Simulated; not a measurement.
# Molecular dynamics of rock-salt BaO, displaced supercell (64 atoms)

How do the atoms of rock-salt BaO, displaced supercell (64 atoms) move, and what local order do they keep?

Calculated with an electronic-structure code; Kohn-Sham DFT, PBE, PAW (set soft_2), plane waves.

Report form: the programs' logs are mostly left out.

### 1. The structure

The cell holds 64 atoms: 32 Ba and 32 O. Cell: a = 11.078 Å, b = 11.078 Å, c = 11.078 Å, α = 90.0°, β = 90.0°, γ = 90.0°. It derives from BaO (rock-salt), repeated 2×2×2. Rock-salt BaO (a = 5.539 Å), 2 x 2 x 2 conventional cells; every coordinate displaced by a Gaussian of 0.09 Å.

What the set-up can't give: Sampling is at Γ alone, for a cell whose shortest periodic width is 11 Å. Spin–orbit coupling is left out, which matters for the levels of the heavy elements.

### 2. Single point at the start

A single point comes first, to see the forces before anything moves.

The input, input.yaml:

```yaml
crystal:
  lattice:
    - [11.078, 0.0, 0.0]
    - [0.0, 11.078, 0.0]
    - [0.0, 0.0, 11.078]
  atoms:
    - { symbol: Ba, position: [0.98544, 0.99107, 0.99005] }
    - { symbol: O, position: [0.25312, 0.00844, 0.98432] }
    - { symbol: Ba, position: [0.00451, 0.25347, 0.25191] }
    - { symbol: O, position: [0.2611, 0.24825, 0.26972] }
    - { symbol: Ba, position: [0.24617, 0.99311, 0.26326] }
    - { symbol: O, position: [0.99002, 0.00242, 0.25105] }
    - { symbol: Ba, position: [0.24798, 0.24633, 0.99687] }
    - { symbol: O, position: [0.98385, 0.24198, 0.99785] }
[... 52 atom lines left out ...]
    - { symbol: Ba, position: [0.76691, 0.48804, 0.74706] }
    - { symbol: O, position: [0.49404, 0.49481, 0.74581] }
    - { symbol: Ba, position: [0.72896, 0.75366, 0.50585] }
    - { symbol: O, position: [0.49728, 0.76059, 0.49668] }
kpoints:
  mp_grid: { grid: [1, 1, 1] }
hamiltonian:
  xc: pbe
scf:
  occupations: { method: fermi_dirac, width: 0.025 }
output:
  forces: true
  stress: true
```

Run with:

```sh
> dft run input.yaml --threads 4 --pin off --max-ram 8192MiB --backend cpu --events-out ev --progress --plain --runs-dir out
```

Wall time 11 s (4 threads of Arm Neoverse V2, shared host); peak memory 1.5 GiB.

Numbers from this run:

* free energy: -208617.7831 eV
* free energy per atom: -3259.6529 eV/atom
* SCF cycles: 9
* pressure: 3.224 GPa
* r.m.s. force component: 0.5113 eV/Å
* longest force: 1.851 eV/Å
* Fermi energy: 9.756 eV

The r.m.s. force component of 0.51 eV/Å and the pressure of 3.2 GPa set the starting point.

Length of the force by element:

```tsv
element	coordination	atoms	mean length of the force (eV/Å)	spread	least	most
Ba	all	32	0.975	0.347	0.500	1.85
O	all	32	0.648	0.278	0.0905	1.24
```

### 3. Dynamics at 300 K

A Nosé–Hoover thermostat steers the temperature while disturbing the dynamics little. The time step is 1.0 fs.

input.yaml, as its differences from that of step 2:

```diff
@@ -16 +16,8 @@
   stress: true
+md:
+  timestep: 1.0
+  n_steps: 280
+  ensemble: nvt_nose_hoover
+  temperature: 300
+  initial_velocities: maxwell_boltzmann
+  seed: 8487
```

Elapsed: 25 min, on 4 threads; peak memory 1.6 GiB.

The program notes that the SCF threshold is loose for the stress and it switched symmetry off.

The trajectory, sampled:

```tsv
time (fs)	T (K)	potential (meV/atom)	conserved (meV/atom)
0.0	300	0.0	0.00
19.0	388	-11.4	-0.01
37.0	341	-6.3	0.00
56.0	371	-11.6	-0.01
75.0	396	-17.4	-0.01
93.0	392	-20.1	-0.01
112.0	367	-20.5	-0.01
131.0	300	-14.3	-0.01
149.0	336	-20.2	-0.01
168.0	349	-23.2	-0.01
187.0	306	-19.0	-0.01
205.0	295	-18.6	-0.01
224.0	324	-23.4	-0.01
243.0	305	-22.1	-0.01
261.0	323	-25.5	-0.01
280.0	291	-22.8	-0.01
```

Mean square displacement from the first frame to the last: Ba 0.056 Å², O 0.074 Å².

Mean square displacement against time lag:

```tsv
time lag (fs)	Ba (Å²)	O (Å²)
1.0	6.9e-6	5.2e-5
6.0	2.5e-4	0.00184
12.0	9.9e-4	0.00722
18.0	0.00222	0.0156
29.0	0.00567	0.0363
35.0	0.00814	0.0487
41.0	0.0110	0.0608
47.0	0.0142	0.0719
53.0	0.0176	0.0815
58.0	0.0207	0.0882
64.0	0.0245	0.0946
76.0	0.0325	0.103
82.0	0.0366	0.105
87.0	0.0399	0.106
93.0	0.0439	0.107
99.0	0.0477	0.108
105.0	0.0513	0.109
111.0	0.0547	0.109
122.0	0.0601	0.109
128.0	0.0625	0.107
134.0	0.0646	0.105
140.0	0.0663	0.101
```

Over the second half of 280 fs the temperature averages 318 K with swings of 18 K r.m.s. The conserved energy stays within 0.013 meV/atom, peak to peak. From first frame to last O has the largest mean square displacement, 0.074 Å² at the end; the farthest move is 0.49 Å. The run spans 0.28 ps, too short for its means to be equilibrium values.

### 4. Local order late in the run

The g(r) is a mean over the second half; what follows it is taken at the last frame.

Bonds before and after, by the cutoffs listed below:

```tsv
pair	bonds before	bonds after	mean before (Å)	mean after (Å)	spread before (Å)	spread after (Å)
Ba-O	192	192	2.776	2.779	0.137	0.160
```

Density 5.99 g/cm³, 21.24 Å³ an atom.

Mean of 14 frames. Pair distribution functions g(r), in bins of 0.2 Å:

```tsv
r (Å)	total	Ba-Ba	Ba-O	O-O
2.30	0.03	0.00	0.06	0.00
2.50	1.54	0.00	3.08	0.00
2.70	2.50	0.00	5.00	0.00
2.90	1.73	0.00	3.45	0.00
3.10	0.77	0.00	1.55	0.00
3.30	0.07	0.00	0.14	0.01
3.50	0.10	0.00	0.00	0.40
3.70	1.20	1.97	0.00	2.82
3.90	3.69	8.50	0.00	6.25
4.10	1.46	2.58	0.00	3.25
4.30	0.28	0.17	0.21	0.50
4.50	0.42	0.00	0.83	0.01
4.70	0.99	0.00	1.98	0.00
4.90	1.00	0.00	2.00	0.00
5.10	0.38	0.03	0.75	0.01
5.30	0.33	0.50	0.10	0.60
5.50	0.84	1.75	0.02	1.56
5.70	0.63	0.95	0.26	1.05
5.90	0.88	0.07	1.69	0.08
6.10	1.83	0.00	3.66	0.00
6.30	1.72	0.01	3.39	0.09
6.50	1.16	0.61	1.38	1.26
6.70	2.05	4.30	0.20	3.49
6.90	1.65	3.53	0.01	3.04
7.10	0.31	0.36	0.00	0.90
7.30	0.01	0.01	0.00	0.05
7.50	0.09	0.12	0.00	0.22
7.70	0.62	1.18	0.05	1.18
```

Bonds by pair of elements; cutoffs follow the first minimum of g(r), held within bounds set by covalent radii, and pairs that aren't listed don't count as bonded:

```tsv
pair A-B	cutoff (Å)	bonds	mean length (Å)	spread (Å)	shortest (Å)	B about A	A about B
Ba-O	3.62	192	2.78	0.16	2.45	6	6
```

How many atoms have how many bonded neighbours:

```tsv
element	mean	6
Ba	6	32
O	6	32
```

Bond angles, per cent of each kind in bins of 5°:

```tsv
angle (°)	Ba-O-Ba	O-Ba-O
70–75	0.0	0.2
75–80	1.5	0.8
80–85	10.6	11.3
85–90	29.4	29.6
90–95	28.1	26.3
95–100	8.8	10.4
100–105	1.5	1.5
105–110	0.2	0.0
110–115	0.0	0.0
115–120	0.0	0.0
120–125	0.0	0.0
125–130	0.0	0.0
130–135	0.0	0.0
135–140	0.0	0.0
140–145	0.0	0.0
145–150	0.0	0.0
150–155	0.0	0.0
155–160	0.0	0.0
160–165	1.0	0.6
165–170	4.8	5.0
170–175	9.8	8.5
175–180	4.4	5.8
```

Bond angles (no mean is given where the spread exceeds 20°):

```tsv
angle	count	mean (°)	spread (°)
Ba-O-Ba	480	-	-
O-Ba-O	480	-	-
```

First main peaks of g(r), for some of the pairs, lie near 3.92 Å (Ba-Ba), 2.73 Å (Ba-O) and 3.92 Å (O-O). With the cutoffs above, all Ba atoms have 6 and all O atoms have 6 bonded neighbours.

### 5. Single point at the last frame

The last frame is solved again with fuller output, to read the electronic structure of a thermally displaced geometry.

The input, input.yaml:

```yaml
crystal:
  lattice:
    - [11.078, 0.0, 0.0]
    - [0.0, 11.078, 0.0]
    - [0.0, 0.0, 11.078]
  atoms:
    - { symbol: Ba, position: [0.99532, 0.00404, 0.00135] }
    - { symbol: O, position: [0.23605, 0.00788, 0.00089] }
    - { symbol: Ba, position: [0.9907, 0.24881, 0.25909] }
    - { symbol: O, position: [0.23145, 0.24592, 0.25559] }
    [... 54 atom lines left out ...]
    - { symbol: Ba, position: [0.49241, 0.74985, 0.75464] }
    - { symbol: O, position: [0.74732, 0.75076, 0.74514] }
    - { symbol: Ba, position: [0.74931, 0.49859, 0.73804] }
    - { symbol: O, position: [0.48801, 0.5073, 0.73276] }
    - { symbol: Ba, position: [0.74382, 0.75275, 0.49956] }
    - { symbol: O, position: [0.50035, 0.76299, 0.48393] }
kpoints:
  mp_grid: { grid: [1, 1, 1] }
hamiltonian:
  xc: pbe
scf:
  occupations: { method: fermi_dirac, width: 0.025 }
output:
  forces: true
  stress: true
  populations: true
  dos:
    method: { smearing: { sigma: 0.15 } }
    de: 0.1
    projected: { site_lists: { Ba: [Ba], O: [O] } }
  eigenvalues: true
  write_density: true
  write_potential: true
  volumetric_format: npy
  elf: true
```

It took 16 s on 4 threads; peak memory 1.5 GiB.

Read from the output:

* free energy: -208619.2426 eV
* free energy per atom: -3259.6757 eV/atom
* SCF cycles: 8
* pressure: 2.943 GPa
* r.m.s. force component: 0.3492 eV/Å
* longest force: 1.422 eV/Å
* Fermi energy: 9.773 eV
* gap (highest filled to lowest empty level): 1.957 eV
* spilling of the projection: 0.02373

Length of the force by element:

```tsv
element	coordination	atoms	mean length of the force (eV/Å)	spread	least	most
Ba	all	32	0.648	0.297	0.244	1.42
O	all	32	0.430	0.196	0.0623	0.973
```

Density of states as counts of states in windows of 1 eV (from the Fermi level), total and the larger projections:

```tsv
from (eV)	to (eV)	total	O p	Ba s
-10	-4	0.0	0.0	0.0
-4	-3	9.4	7.1	1.8
-3	-2	87.6	76.1	4.1
-2	-1	91.2	82.3	0.2
-1	0	3.9	3.5	0.0
0	1	1.6	0.1	0.0
1	2	12.4	0.3	0.1
2	3	10.3	0.3	1.8
3	4	59.9	3.2	6.9
```

Between -26 and -10 eV lie 256 more states.

The stored curve holds about 448 of the 512 electrons; the rest, give or take the few that broadening carries across the Fermi level, lie in deeper levels below its range.

The levels nearest the highest filled one (over half full), pooled over k-points and spins:

```tsv
level less the highest filled one (eV)	occupation
-0.217	2
-0.182	2
-0.167	2
-0.119	2
-0.0634	2
0	2
1.96	0
2.01	0
2.09	0
2.78	0
2.81	0
2.86	0
```

ELF in the ac plane at fractional y = 0.493, with atoms of Ba and O within 0.2 Å of it. It is the smooth field of the valence electrons, not physical close to the nuclei.

Values, 13 rows by 16 columns, each cell a mean:
```
0.65 0.63 0.27 0.68 0.63 0.22 0.49 0.74 0.69 0.57 0.31 0.75 0.74 0.40 0.40 0.74
0.31 0.13 0.06 0.23 0.26 0.10 0.08 0.28 0.30 0.10 0.09 0.28 0.30 0.12 0.08 0.27
0.68 0.26 0.42 0.77 0.72 0.58 0.27 0.69 0.67 0.26 0.43 0.74 0.70 0.53 0.34 0.72
0.76 0.35 0.58 0.53 0.31 0.67 0.39 0.72 0.74 0.39 0.57 0.52 0.34 0.64 0.43 0.70
0.36 0.12 0.20 0.51 0.56 0.32 0.18 0.44 0.41 0.16 0.20 0.52 0.56 0.29 0.17 0.40
0.70 0.45 0.33 0.65 0.60 0.23 0.25 0.67 0.68 0.54 0.26 0.62 0.59 0.23 0.37 0.70
0.33 0.63 0.44 0.69 0.75 0.37 0.50 0.64 0.23 0.70 0.39 0.70 0.74 0.37 0.61 0.45
0.68 0.37 0.19 0.42 0.37 0.13 0.21 0.64 0.72 0.49 0.17 0.46 0.43 0.15 0.27 0.62
0.36 0.09 0.37 0.69 0.70 0.52 0.12 0.35 0.33 0.10 0.33 0.62 0.61 0.22 0.35 0.50
0.77 0.22 0.64 0.50 0.27 0.67 0.37 0.74 0.75 0.32 0.68 0.40 0.48 0.49 0.64 0.66
0.47 0.12 0.28 0.63 0.67 0.37 0.34 0.69 0.67 0.27 0.48 0.73 0.74 0.35 0.44 0.63
0.56 0.28 0.24 0.50 0.46 0.17 0.18 0.47 0.50 0.26 0.09 0.30 0.30 0.11 0.16 0.47
0.36 0.65 0.44 0.67 0.74 0.37 0.58 0.52 0.39 0.68 0.31 0.75 0.75 0.40 0.51 0.58
```
Columns run along a (11.1 Å), rows up along c (11.1 Å). Atoms in or near the plane, at fractional coordinates: Ba at (0.00, 0.01), O at (0.23, 0.03), Ba at (0.25, 0.27), O at (0.96, 0.25), Ba at (0.00, 0.50), O at (0.23, 0.51), Ba at (0.25, 0.74), O at (0.98, 0.74), Ba at (0.50, 0.01), O at (0.74, 0.99), Ba at (0.74, 0.25), O at (0.49, 0.23), Ba at (0.51, 0.50), O at (0.74, 0.50) and more.

Electrostatic potential energy in the ac plane at fractional y = 0.493, with atoms of Ba and O within 0.2 Å of it. With pseudopotentials it is smooth inside the atoms' cores, unlike the true potential.

Ten even steps from '0' (-34 eV) to '9' (13 eV), each cell a mean:
```
0137997579997410126898214998620
3468999999998753468999889999864
8889999999999988889999999999988
9999988777899999999998777899999
8999874224689998999985323589997
2799841001489831499962000269941
1799841001479710289862000269830
7999863213689975799974212479986
9999987667899999999988767889999
5689999999999876678999999999876
1258995469998631135898557998631
0137971018998410013795003998410
0147984249998410014797225998520
3468999999998743246899889999753
7889998888999887788999999999987
9999875435789999999987667899999
8999852001489998999863112589855
4999731000379831499841001379500
6999852112589710389851001489722
9999986446899975799874334689998
8999999889999998899988778899999
4578999889998754568999999999875
0147983138997410136899768998631
0026981017996200015897203998510
```
Columns run along a (11.1 Å; values clipped at the 3rd and 97th percentile), rows up along c (11.1 Å). Atoms in or near the plane, at fractional coordinates: Ba at (0.00, 0.01), O at (0.23, 0.03), Ba at (0.25, 0.27), O at (0.96, 0.25), Ba at (0.00, 0.50), O at (0.23, 0.51), Ba at (0.25, 0.74), O at (0.98, 0.74), Ba at (0.50, 0.01), O at (0.74, 0.99), Ba at (0.74, 0.25), O at (0.49, 0.23), Ba at (0.51, 0.50), O at (0.74, 0.50) and more.

Local excerpt of 10 atoms (numbers count through the whole input) about O8, picked at random; x, y, z are measured from there.

```tsv
atom	x	y	z	distance (Å)	bonds	Fx	Fy	Fz (eV/Å)
O8	0.00	0.00	0.00	0.00	6	0.03	0.08	-0.35
Ba17	-0.09	2.58	-0.07	2.58	6	0.20	0.20	-0.13
Ba7	2.73	-0.12	-0.11	2.73	6	-0.15	0.18	0.07
Ba3	-0.22	-0.12	2.72	2.73	6	-0.02	0.17	-0.45
Ba39	-2.73	-0.06	-0.14	2.74	6	-0.71	-0.25	-0.12
Ba11	-0.28	-0.05	-2.80	2.81	6	0.76	-0.17	-0.33
Ba1	-0.17	-2.83	-0.13	2.84	6	-0.19	-0.15	-0.06
O18	2.47	2.59	0.14	3.59	6	0.00	0.18	-0.10
O4	2.44	-0.15	2.68	3.63	6	0.09	-0.23	-0.15
O2	2.50	-2.79	-0.14	3.75	6	0.19	-0.01	0.29
```

The column of bonds counts only the pairs Ba-O within 3.62 Å; other neighbours, such as metal atoms beside each other in a compound, aren't counted, and periodic images can show an atom twice.

### 6. Summary of results

- mean temperature, second half: 318.3 K
- temperature swing, second half: 17.87 K
- mean pressure, second half: 3.523 GPa
- slope of the conserved energy against time, by least squares: -0.0146 meV/atom/ps
- free energy per atom: -3259.6757 eV/atom
- density: 5.993 g/cm³
- pressure: 2.943 GPa
- r.m.s. force component: 0.3492 eV/Å
- gap (highest filled to lowest empty level): 1.957 eV
- wall time of the 3 DFT runs: 25 min

**Reading.** Over the second half of 280 fs the temperature averages 318 K with swings of 18 K r.m.s. The conserved energy stays within 0.013 meV/atom, peak to peak. The run spans 0.28 ps, too short for its means to be equilibrium values. With the cutoffs above, all Ba atoms have 6 and all O atoms have 6 bonded neighbours. The highest filled and lowest empty levels differ by 1.96 eV at Γ alone; the mesh holds the band edges only if they fold onto it, so the gap at this level can be narrower or closed.

What to keep in mind: The pressure of 2.9 GPa is that of one thermal frame at a volume set beforehand, without the kinetic term.

[Logs are printed without paths, hosts, clocks, repeated set-up lines and the standing remarks that a program may print on its own settings, such as how far it seeks lower states.]

[Hosts, paths, dates, database ids (printed as entryN), source tags and the programs' standing remarks are cut or masked in the printed files.]
